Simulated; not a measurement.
## λ, α²F and ρ(T) of ScAlB in the AlB2 type

Question: is the lattice of ScAlB in the AlB2 type stable, and if so, what are its coupling constant and resistivity?

Calculated with an electronic-structure code; DFT PBEsol, scalar-relativistic, plane waves, PAW; PAW set soft_1.

The structure was built from a prototype and need not be the compound's stable phase.

**1. The structure**

Symmetry: P-6m2, No. 187, hexagonal system. The conventional cell has a = 3.768 Å, b = 3.768 Å, c = 3.956 Å, α = 90.00°, β = 90.00°, γ = 120.00°. Nearest to Sc lie 6 B at 2.94 Å and 6 Al at 2.94 Å. B has 3 Al at 2.18 Å and 6 Sc at 2.94 Å nearest. Al has 3 B at 2.18 Å and 6 Sc at 2.94 Å nearest. Farther neighbours are not listed.

**2. Rough relaxation**

The start is far from rest, so a relaxation with loose thresholds does the first part.

File input.yaml:

```yaml
crystal:
  lattice:
    - [3.76778, 0.0, 0.0]
    - [-1.88389, 3.263, 0.0]
    - [0.0, 0.0, 3.95617]
  atoms:
    - { symbol: Sc, position: [0.0, 0.0, 0.0] }
    - { symbol: B, position: [0.33333333, 0.66666667, 0.5] }
    - { symbol: Al, position: [0.66666667, 0.33333333, 0.5] }
kpoints:
  mp_grid: { grid: [6, 6, 6] }
hamiltonian:
  xc: pbesol
  pseudopotentials: { kind: paw, paw: { folder: soft_1 }, xc_functional: pbe }
scf:
  occupations: { method: gaussian, width: 0.1 }
output:
  forces: true
  stress: true
  eigenvalues: true
relax:
  adjacent_minimum: "off"
  f_tol: 0.05
  max_steps: 80
  cell: { stress_tol: 0.5 }
```

Started as:

```bash
$ dft run input.yaml --threads 4 --pin off --max-ram 12288MiB --backend cpu --events-out ev --progress --plain --runs-dir out
```

Numbers of over 12 decimals in the logs are rounded to 6 here.

What it wrote:

```text
The last accepted step is kept in <dir> (removed where the run ends without a failure and the disk answers)
Engine: dft, x86_64-unknown-linux-gnu
Pseudopotentials: kind: paw
Pseudopotential: Sc, paw, valence charge 11, recommended cutoff 420 eV (normal), soft_1/Sc.paw
Pseudopotential: B, paw, valence charge 3, recommended cutoff 420 eV (normal), soft_1/B.paw
Pseudopotential: Al, paw, valence charge 3, recommended cutoff 420 eV (normal), soft_1/Al.paw
Functional definition: PBEsol
  exchange = pbesol_x
  correlation = pbesol_c
Crystal: 3 atoms, lattice volume = 48.638 Å³
Basis set: ecut = 420 eV, 937 PW (Γ), exchange–correlation on 54×54×54 points (8 copies of the dense FFT grid, shifted against one another)
Bands: 13, of which v1, the nominal top of the filled ones, is band 9 counted from 1 (8 counted from 0)
Symmetry: 12 space group operations
Space group: P-6m2 (ITA 187), of the structure as read, at distance tolerance 3.7e-5 Å
k-points: 28 of 216 (time reversal used)
Non-local potential: Sc, projectors of the file, l = 0: 3, l = 1: 2, l = 2: 3, l = 3: 1
Non-local potential: B, projectors of the file, l = 0: 2, l = 1: 2, l = 2: 1
Non-local potential: Al, projectors of the file, l = 0: 2, l = 1: 2, l = 2: 1
PAW form: soft (Blöchl's): semilocal exchange-correlation on the pseudo side does not see the compensation charge
PAW frozen core: Sc, regenerated for the run's functional, and the local potential with it (the file was generated under x = pbe(κ = 0.804, μ = 0.219515), c = pbe(β = 0.066725))
PAW frozen core: B, regenerated for the run's functional, and the local potential with it (the file was generated under x = pbe(κ = 0.804, μ = 0.219515), c = pbe(β = 0.066725))
PAW frozen core: Al, regenerated for the run's functional, and the local potential with it (the file was generated under x = pbe(κ = 0.804, μ = 0.219515), c = pbe(β = 0.066725))
PAW one-centre angular grid: Sc, 590 points (default); XC on 64 Gauss nodes
PAW one-centre angular grid: B, 110 points (default); XC on 64 Gauss nodes
PAW one-centre angular grid: Al, 110 points (default); XC on 64 Gauss nodes
Initial density: superposition of atomic densities (chi_scale 0.1, normalization cell, long waves kept (reshape's long-wave potential 0.00 eV rms))
Initial wavefunctions: pseudopotential atomic-orbital guess
Functional: x = pbesol(κ = 0.804, μ = 0.123457), c = pbesol(β = 0.046)
SCF iter   1: F=—  HF=-2790.104522 eV  |F-HF|=—  |Δ(HF+E_count)|=         —  Δρ=5.12e-2  dr2=2.73e0  ethr=3.10e-3  ⟨swp⟩=5.0  Hψ=1806  notcnv=0
preconditioner: auto → none  [insulator: Δε(μ)=0.102 eV  Ē_g=6.603 eV  σ=0.100 eV  W_gap=0.53  n_scr=8 (ndim 8)  ℏωp=16.0 eV  f_vac=0.000  D(μ)=0.84/eV (n_scr^D=2)  ε∞_Penn≈6.9]
SCF iter   2: F=—  HF=-2789.480822 eV  |F-HF|=—  |Δ(HF+E_count)|=   6.24e-1  Δρ=1.25e-2  dr2=8.92e-2  ethr=3.10e-3  ⟨swp⟩=2.1  Hψ=804  notcnv=0  defer=9
SCF iter   3: F=—  HF=-2789.454671 eV  |F-HF|=—  |Δ(HF+E_count)|=   2.62e-2  Δρ=3.85e-3  dr2=5.13e-3  ethr=5.25e-4  ⟨swp⟩=2.1  Hψ=550  notcnv=0  defer=9
SCF iter   4: F=—  HF=-2789.452604 eV  |F-HF|=—  |Δ(HF+E_count)|=   2.07e-3  Δρ=9.53e-4  dr2=3.81e-4  ethr=3.02e-5  ⟨swp⟩=2.4  Hψ=531  notcnv=0  defer=9
SCF iter   5: F=—  HF=-2789.452478 eV  |F-HF|=—  |Δ(HF+E_count)|=   1.25e-4  Δρ=1.27e-4  dr2=5.92e-6  ethr=2.24e-6  ⟨swp⟩=2.0  Hψ=467  notcnv=0  defer=9
SCF iter   6: F=—  HF=-2789.452464 eV  |F-HF|=—  |Δ(HF+E_count)|=   1.48e-5  Δρ=3.75e-5  dr2=1.24e-6  ethr=3.48e-8  ⟨swp⟩=2.0  Hψ=582  notcnv=0  defer=9
SCF iter   7: F=-2789.452463 eV  HF=-2789.452463 eV  |F-HF|=1.31e-8  |Δ(HF+E_count)|=   2.87e-7  Δρ=4.98e-6  dr2=1.61e-8  ethr=5.88e-10  ⟨swp⟩=4.0  Hψ=1387  notcnv=0
SCF 1 converged in 7 iterations: F = -2789.452463 eV  dr2 = 1.61e-8
  greatest PAW one-centre occupation: 0.998 electrons in one spin orbital (limit 2), on the Sc atom at site 0 (counted from 0), in its partial waves of l = 0
relax step   1: F+E_penalty+E_count = -2789.45246336 eV  Δ(F+E_penalty+E_count) = +0.000e0 eV  max|allowed force component| = 6.476e-17 eV/Å  Δτ_max = 0.0000 Å  P = -11.825 GPa  Ω = 48.638 Å³  (7 SCF iters, dr2 threshold 1.00e-7 eV, accepted)
Crystal: 3 atoms, lattice volume = 44.086 Å³
Basis set: ecut = 420 eV, 865 PW (Γ), exchange–correlation on 54×54×54 points (8 copies of the dense FFT grid, shifted against one another)
Initial density: handed on by an earlier stage of this run
Initial wavefunctions: those handed on with the density
iter 1 solved again at ethr=2.95e-4 eV; its pass at ethr=3.10e-3 eV (dr2=5.02e-2 eV) is discarded
SCF iter   1: F=—  HF=-2789.703989 eV  |F-HF|=—  |Δ(HF+E_count)|=         —  Δρ=7.43e-3  dr2=5.03e-2  ethr=2.95e-4  ⟨swp⟩=1.0  Hψ=2414  notcnv=0
preconditioner: auto → none  [insulator: Δε(μ)=0.186 eV  Ē_g=6.329 eV  σ=0.100 eV  W_gap=0.54  n_scr=8 (ndim 8)  ℏωp=16.8 eV  f_vac=0.000  D(μ)=0.72/eV (n_scr^D=2)  ε∞_Penn≈8.0]
SCF iter   2: F=—  HF=-2789.692223 eV  |F-HF|=—  |Δ(HF+E_count)|=   1.18e-2  Δρ=2.03e-3  dr2=2.70e-3  ethr=2.95e-4  ⟨swp⟩=2.1  Hψ=450  notcnv=0
SCF iter   3: F=—  HF=-2789.691415 eV  |F-HF|=—  |Δ(HF+E_count)|=   8.08e-4  Δρ=4.12e-4  dr2=8.32e-5  ethr=1.59e-5  ⟨swp⟩=2.4  Hψ=484  notcnv=0
SCF iter   4: F=—  HF=-2789.691364 eV  |F-HF|=—  |Δ(HF+E_count)|=   5.16e-5  Δρ=7.68e-5  dr2=1.41e-6  ethr=4.90e-7  ⟨swp⟩=2.2  Hψ=471  notcnv=0
iter 5 did not close the SCF: its close was put off for the readings that it lacked (scf_convergence_deferred on its scf_iter line)
SCF iter   5: F=-2789.691362 eV  HF=-2789.691362 eV  |F-HF|=1.05e-9  |Δ(HF+E_count)|=   1.11e-6  Δρ=7.51e-6  dr2=1.68e-8  ethr=8.28e-9  ⟨swp⟩=2.0  Hψ=483  notcnv=0
SCF iter   6: F=-2789.691362 eV  HF=-2789.691362 eV  |F-HF|=3.32e-11  |Δ(HF+E_count)|=   4.13e-9  Δρ=7.99e-7  dr2=1.33e-10  ethr=9.89e-11  ⟨swp⟩=1.4  Hψ=1063  notcnv=0
SCF 2 converged in 6 iterations: F = -2789.691362 eV  dr2 = 1.33e-10
relax step   2: F+E_penalty+E_count = -2789.69136250 eV  Δ(F+E_penalty+E_count) = -2.389e-1 eV  max|allowed force component| = 5.860e-17 eV/Å  Δτ_max = 0.0000 Å  P = -3.969 GPa  Ω = 44.086 Å³  energy of the carried Pulay correction = +9.667e-4 eV  (6 SCF iters, dr2 threshold 3.00e-7 eV, accepted)
Crystal: 3 atoms, lattice volume = 42.048 Å³
Basis set: ecut = 420 eV, 829 PW (Γ), exchange–correlation on 54×54×54 points (8 copies of the dense FFT grid, shifted against one another)
iter 1 solved again at ethr=6.41e-5 eV; its pass at ethr=3.10e-3 eV (dr2=1.09e-2 eV) is discarded
SCF iter   1: F=—  HF=-2789.715192 eV  |F-HF|=—  |Δ(HF+E_count)|=         —  Δρ=3.60e-3  dr2=1.09e-2  ethr=6.41e-5  ⟨swp⟩=1.0  Hψ=2434  notcnv=0
preconditioner: auto → none  [metal: Δε(μ)=0.057 eV  Ē_g=6.512 eV  σ=0.100 eV  W_gap=0.31  n_scr=8 (ndim 8)  ℏωp=17.2 eV  f_vac=0.000  D(μ)=0.63/eV (n_scr^D=0)]
SCF iter   2: F=—  HF=-2789.712486 eV  |F-HF|=—  |Δ(HF+E_count)|=   2.71e-3  Δρ=1.00e-3  dr2=5.95e-4  ethr=6.41e-5  ⟨swp⟩=2.0  Hψ=456  notcnv=0
SCF iter   3: F=—  HF=-2789.712295 eV  |F-HF|=—  |Δ(HF+E_count)|=   1.91e-4  Δρ=2.21e-4  dr2=2.26e-5  ethr=3.50e-6  ⟨swp⟩=2.3  Hψ=481  notcnv=0
SCF iter   4: F=—  HF=-2789.712299 eV  |F-HF|=—  |Δ(HF+E_count)|=   3.20e-6  Δρ=3.57e-5  dr2=2.88e-7  ethr=1.33e-7  ⟨swp⟩=2.3  Hψ=476  notcnv=0
iter 5 did not close the SCF: its close was put off for the readings that it lacked (scf_convergence_deferred on its scf_iter line)
SCF iter   5: F=-2789.712298 eV  HF=-2789.712298 eV  |F-HF|=1.90e-10  |Δ(HF+E_count)|=   1.85e-7  Δρ=3.91e-6  dr2=4.03e-9  ethr=1.69e-9  ⟨swp⟩=2.0  Hψ=479  notcnv=0
SCF iter   6: F=-2789.712298 eV  HF=-2789.712298 eV  |F-HF|=3.64e-12  |Δ(HF+E_count)|=   1.26e-9  Δρ=3.93e-7  dr2=2.54e-11  ethr=2.37e-11  ⟨swp⟩=1.0  Hψ=1062  notcnv=0
SCF 3 converged in 6 iterations: F = -2789.712298 eV  dr2 = 2.54e-11
relax step   3: F+E_penalty+E_count = -2789.71229835 eV  Δ(F+E_penalty+E_count) = -2.094e-2 eV  max|allowed force component| = 1.002e-16 eV/Å  Δτ_max = 0.0000 Å  P = +0.954 GPa  Ω = 42.048 Å³  energy of the carried Pulay correction = +1.432e-3 eV  (6 SCF iters, dr2 threshold 3.00e-7 eV, accepted)
[...]
relax step   4: F+E_penalty+E_count = -2789.71350063 eV  Δ(F+E_penalty+E_count) = -1.202e-3 eV  max|allowed force component| = 7.093e-17 eV/Å  Δτ_max = 0.0000 Å  P = -0.022 GPa  Ω = 42.443 Å³  energy of the carried Pulay correction = +1.340e-3 eV  (6 SCF iters, dr2 threshold 3.00e-7 eV, accepted)
Basis set: ecut = 420 eV, 841 PW (Γ), exchange–correlation on 50×50×50 points (8 copies of the dense FFT grid, shifted against one another)
Initial wavefunctions: pseudopotential atomic-orbital guess (no wavefunctions were taken with the density)
iter 1 solved again at ethr=5.04e-8 eV; its pass at ethr=3.10e-3 eV (dr2=8.57e-6 eV) is discarded
SCF iter   1: F=—  HF=-2789.712789 eV  |F-HF|=—  |Δ(HF+E_count)|=         —  Δρ=8.41e-5  dr2=3.03e-7  ethr=5.04e-8  ⟨swp⟩=3.0  Hψ=2883  notcnv=0
preconditioner: auto → none  [metal: Δε(μ)=0.048 eV  Ē_g=6.439 eV  σ=0.100 eV  W_gap=0.26  n_scr=8 (ndim 8)  ℏωp=17.1 eV  f_vac=0.000  D(μ)=0.64/eV (n_scr^D=0)]
SCF iter   2: F=—  HF=-2789.712805 eV  |F-HF|=—  |Δ(HF+E_count)|=   1.53e-5  Δρ=4.26e-5  dr2=7.81e-8  ethr=1.78e-9  ⟨swp⟩=2.1  Hψ=496  notcnv=0
iter 3 did not close the SCF: its close was put off for the readings that it lacked (scf_convergence_deferred on its scf_iter line)
SCF iter   3: F=-2789.712805 eV  HF=-2789.712805 eV  |F-HF|=1.05e-9  |Δ(HF+E_count)|=   3.17e-7  Δρ=1.76e-6  dr2=1.76e-9  ethr=4.59e-10  ⟨swp⟩=2.5  Hψ=543  notcnv=0
iter 4 did not close the SCF: its close was put off for the readings that it lacked (scf_convergence_deferred on its scf_iter line)
SCF iter   4: F=-2789.712805 eV  HF=-2789.712805 eV  |F-HF|=2.55e-11  |Δ(HF+E_count)|=  2.64e-10  Δρ=3.59e-7  dr2=4.37e-11  ethr=1.03e-11  ⟨swp⟩=2.0  Hψ=492  notcnv=0
iter 5 did not close the SCF: its close was put off for the readings that it lacked (scf_convergence_deferred on its scf_iter line)
SCF iter   5: F=-2789.712805 eV  HF=-2789.712805 eV  |F-HF|=4.55e-13  |Δ(HF+E_count)|=  1.18e-11  Δρ=1.08e-7  dr2=1.79e-12  ethr=1.00e-12  ⟨swp⟩=2.0  Hψ=483  notcnv=0
SCF iter   6: F=-2789.712805 eV  HF=-2789.712805 eV  |F-HF|=9.09e-13  |Δ(HF+E_count)|=  4.55e-13  Δρ=1.41e-8  dr2=3.28e-14  ethr=1.00e-12  ⟨swp⟩=1.0  Hψ=840  notcnv=0
SCF 5 converged in 6 iterations: F = -2789.712805 eV  dr2 = 3.28e-14
relax step   5: F+E_penalty+E_count = -2789.71280504 eV  Δ(F+E_penalty+E_count) = +6.956e-4 eV  max|allowed force component| = 6.476e-17 eV/Å  Δτ_max = 0.0000 Å  P = -0.047 GPa  Ω = 42.443 Å³  stress off target by 1.30e-1 GPa  SCF on the basis re-selected at this cell (its energy is not comparable with the rows above)  (6 SCF iters)
basis re-selected at this cell: Δ(F+E_penalty+E_count) = +6.956e-4 eV, ΔP = -0.025 GPa vs the last step (what re-selecting the basis moved, of the pressure what is left beyond the Pulay correction that the steps carried, after the strain that the cell walked since its last selection, with what the two solves' SCF thresholds leave and, on support functions, any second-order correction that the steps lacked; it is no measure of the basis error at this ecutwfc). The dense FFT grid was sized anew with the basis: this SCF ran on 25×25×25 points, the steps before it on 27×27×27, so part of this shift can come from that change (see relax.cell in the input reference). [rest of the remark cut]
SCF converged after 6 iterations
Free energy (F): -2789.712805 eV
Harris-Foulkes:  -2789.712805 eV  (|F-HF|=9.09e-13)
Internal energy: -2789.709593 eV  (E = F + TS)
E sigma→0 (E₀):  -2789.711199 eV
Entropy (-TS):   -0.003212 eV (-1.071 meV/atom)
Fermi energy:    9.427698 eV
--- Per-component energies (eV) ---
  E_band       = -132.795657
  E_kinetic    = 278.866815
  E_local      = -877.003545  (includes V_loc(G=0)·N_el)
  E_nonlocal   = 162.321627
  E_hartree    = 327.730847
  E_xc         = -155.807804
  E_vxc        = -173.814839  (∫ρ·V_xc dr)
  E_paw        = -1499.014927  (= ΣΔE_a)
  E_vpaw       = -178.627451  (= ΣTr[D̂ρ^β])
  E_aug_tail   = 0.000044  (compensation charges beyond the density's cutoff)
  E_ewald      = -1026.965525
  E_core_change = 0.162875  (= ΣΔE_core)
  E_smearing   = -0.003212  (= −TS)
  E_closure    = -0.000000  (closes the sum)
  Σ components = -2789.712805   (vs F -2789.712805, Δ=0.00e0)
--- Forces (eV/Å), atoms counted from 1 ---
  atom   1  Sc     0.00000000    -0.00000000     0.00000000
  atom   2  B      0.00000000     0.00000000     0.00000000
  atom   3  Al     0.00000000    -0.00000000     0.00000000
  max |Σ_I F_I| component: 2.78e-17 eV/Å
--- Stress (GPa, compression-positive) ---
       -0.005366      -0.000000       0.000000
        0.000000      -0.005366       0.000000
        0.000000       0.000000      -0.130299
  P = ⅓ Tr σ = -0.0470 GPa (-0.470 kbar)
--- Band table (eV; the first three rows and the last of 28) ---
  k-point 0: bands = [... 5 lower, 8.6263, 8.6263, 9.0369, 9.2914, 12.2935, 12.2935, 12.8502, 12.8502]
  k-point 1: bands = [... 5 lower, 7.2306, 8.8077, 8.8077, 10.7297, 11.4803, 11.4803, 13.0606, 13.0606]
  k-point 2: bands = [... 5 lower, 5.4136, 9.2372, 9.2372, 10.8644, 10.8644, 11.9510, 12.2338, 12.2338]
  k-point 27: bands = [... 5 lower, 4.3851, 6.3992, 7.7944, 8.2023, 12.9797, 13.2005, 13.2697, 13.6327]
--- Relaxed structure (4 steps of the walk, 4 accepted, 1 SCFs on fresh bases) ---
  F+E_penalty+E_count = -2789.71280504 eV   max|allowed force component| = 6.476e-17 eV/Å   (the final SCF, on the basis selected at the relaxed cell)
  cell:  # Å, volume = 42.4430 Å³
    - [3.647246, 0.0, 0.0]
    - [-1.823623, 3.158608, 0.0]
    - [0.0, 0.0, 3.684215]
  atoms:
    - { symbol: Sc, position: [0, 0, 0.0] }
    - { symbol: B, position: [0.333333, 0.666667, 0.500000] }
    - { symbol: Al, position: [0.666667, 0.333333, 0.500000] }
```

It took 3.2 s on 4 threads of AMD EPYC 7B13 (Zen 3), shared host; peak memory 0.41 GiB; 9.3 s of CPU time.

Step by step:

```
step  energy less that of the first step (eV)  largest force component (eV/Å)  pressure (GPa)  volume (Å³)
   1                                   0.0000                          0.0000          -11.82        48.64
   2                                  -0.2389                          0.0000           -3.97        44.09
   3                                  -0.2598                          0.0000            0.95        42.05
   4                                  -0.2610                          0.0000           -0.02        42.44
  5*                                  -0.2603                          0.0000           -0.05        42.44
```

Relaxation steps marked * repeat the geometry before them on a plane-wave basis chosen anew for their cell, so energy and pressure can jump there.

The run keeps the 12 symmetry operations that it works with, so distortions that break them were not tested.

```csv
"conventional cell, symmetrised",before,after,change
a (Å),3.768,3.647,-3.2 %
b (Å),3.768,3.647,-3.2 %
c (Å),3.956,3.684,-6.9 %
volume (Å³/atom),16.21,14.15,-12.7 %
```

The relaxed structure:

```
Sc B Al
1.0
     3.64725    0.00000    0.00000
    -1.82362    3.15861    0.00000
     0.00000    0.00000    3.68421
Sc B Al
1 1 1
Direct
  0.00000 0.00000 0.00000
  0.33333 0.66667 0.50000
  0.66667 0.33333 0.50000
```

This step gave:

```yaml
pressure: -0.04701 GPa
volume_per_atom: 14.15 Å³/atom
metallic_on_mesh: yes
gap_on_the_k_mesh: 0 eV
```

The largest force is now zero by symmetry and the largest stress component 0.13 GPa.

**3. Relaxation**

The structure is brought to rest under this functional.

input.yaml, the sections that differ from step 2:

```yaml
crystal:
  lattice:
    - [3.6472461761, 0.0, 0.0]
    - [-1.8236230881, 3.1586078424, 0.0]
    - [0.0, 0.0, 3.6842146407]
  atoms:
    - { symbol: Sc, position: [0.0, 0.0, 0.0] }
    - { symbol: B, position: [0.3333333333, 0.6666666667, 0.5] }
    - { symbol: Al, position: [0.6666666667, 0.3333333333, 0.5] }
kpoints:
  mp_grid: { grid: [9, 9, 8] }
relax:
  adjacent_minimum: "off"
  f_tol: 0.005
  max_steps: 80
  cell: { stress_tol: 0.05 }
# hamiltonian, scf, output: as in step 2
```

What it wrote:

```text
[the first part of the log is left out]
  E_paw        = -1499.019268  (= ΣΔE_a)
  E_vpaw       = -178.631792  (= ΣTr[D̂ρ^β])
  E_aug_tail   = 0.000044  (compensation charges beyond the density's cutoff)
  E_ewald      = -1027.079577
  E_core_change = 0.162875  (= ΣΔE_core)
  E_smearing   = -0.004801  (= −TS)
  E_closure    = 0.000000  (closes the sum)
  Σ components = -2789.712675   (vs F -2789.712675, Δ=0.00e0)
[...]
--- Stress (GPa, compression-positive) ---
        0.004931       0.000000       0.000000
        0.000000       0.004931       0.000000
        0.000000       0.000000       0.001049
  P = ⅓ Tr σ = 0.0036 GPa (0.036 kbar)
--- Band table (eV; the first three rows and the last of 60) ---
[...]
--- Relaxed structure (3 steps of the walk, 3 accepted, 1 SCFs on fresh bases) ---
[...]
cell:  # Å, volume = 42.4284 Å³
    - [3.647492, 2.88693578535026e-11, 0.0]
    - [-1.823746, 3.158821, 0.0]
    - [0.0, 0.0, 3.682453]
  atoms:
    - { symbol: Sc, position: [0, 0, 0.0] }
    - { symbol: B, position: [0.333333, 0.666667, 0.5] }
    - { symbol: Al, position: [0.666667, 0.333333, 0.5] }
```

Run time: 4 s. Hardware: 4 threads; peak memory 0.45 GiB.

Little changed from the start: no atom moved by 0.005 Å and no cell edge by 0.1 %.

This step gave:

| Property | Result |
| --- | --- |
| pressure | 0.003637 GPa |
| volume per atom | 14.14 Å³/atom |

The largest force is now zero by symmetry and the largest stress component 0.0049 GPa.

**4. Relaxing tightly for phonons**

No force is left; the cell is relaxed once more with another smearing and tight thresholds.

input.yaml, the sections that differ from step 3:

```yaml
crystal:
  lattice:
    - [3.6474917551, 0.0, 0.0]
    - [-1.8237458776, 3.15882052, 0.0]
    - [0.0, 0.0, 3.6824527394]
  atoms:
    - { symbol: Sc, position: [0.0, 0.0, 0.0] }
    - { symbol: B, position: [0.3333333333, 0.6666666667, 0.5] }
    - { symbol: Al, position: [0.6666666667, 0.3333333333, 0.5] }
scf:
  occupations: { method: methfessel_paxton, width: 0.2 }
relax:
  adjacent_minimum: "off"
  f_tol: 0.001
  max_steps: 60
  cell: { stress_tol: 0.01 }
# kpoints, hamiltonian, output: as in step 3
```

What it wrote:

```text
[the first part of the log is left out]
  E_paw        = -1499.017543  (= ΣΔE_a)
  E_vpaw       = -178.628749  (= ΣTr[D̂ρ^β])
  E_aug_tail   = 0.000044  (compensation charges beyond the density's cutoff)
  E_ewald      = -1027.041679
  E_core_change = 0.162875  (= ΣΔE_core)
  E_smearing   = 0.001844  (= −TS)
  E_closure    = 0.000000  (closes the sum)
  Σ components = -2789.710126   (vs F -2789.710126, Δ=0.00e0)
[...]
--- Stress (GPa, compression-positive) ---
       -0.007757       0.000000       0.000000
        0.000000      -0.007757       0.000000
        0.000000       0.000000      -0.003092
  P = ⅓ Tr σ = -0.0062 GPa (-0.062 kbar)
--- Band table (eV; the first three rows and the last of 60) ---
[...]
--- Relaxed structure (3 steps of the walk, 3 accepted, 1 SCFs on fresh bases) ---
[...]
cell:  # Å, volume = 42.4334 Å³
    - [3.647137, 2.8864770634964177e-11, 0.0]
    - [-1.823568, 3.158513, 0.0]
    - [0.0, 0.0, 3.683606]
  atoms:
    - { symbol: Sc, position: [0, 0, 0.0] }
    - { symbol: B, position: [0.333333, 0.666667, 0.5] }
    - { symbol: Al, position: [0.666667, 0.333333, 0.5] }
```

Run time: 3.6 s. Hardware: 4 threads; peak memory 0.44 GiB.

Little changed from the start: no atom moved by 0.005 Å and no cell edge by 0.1 %.

This step gave:

```yaml
pressure: -0.006202 GPa
```

The largest force is now zero by symmetry and the largest stress component 0.0078 GPa, small enough for phonons.

(Part 1 of 4 ends here.)

[Logs are printed without paths, hosts, clocks, repeated set-up lines and the standing remarks that a program may print on its own settings, such as how far it seeks lower states.]

[Hosts, paths, dates, database ids (printed as entryN), source tags and the programs' standing remarks are cut or masked in the printed files.]
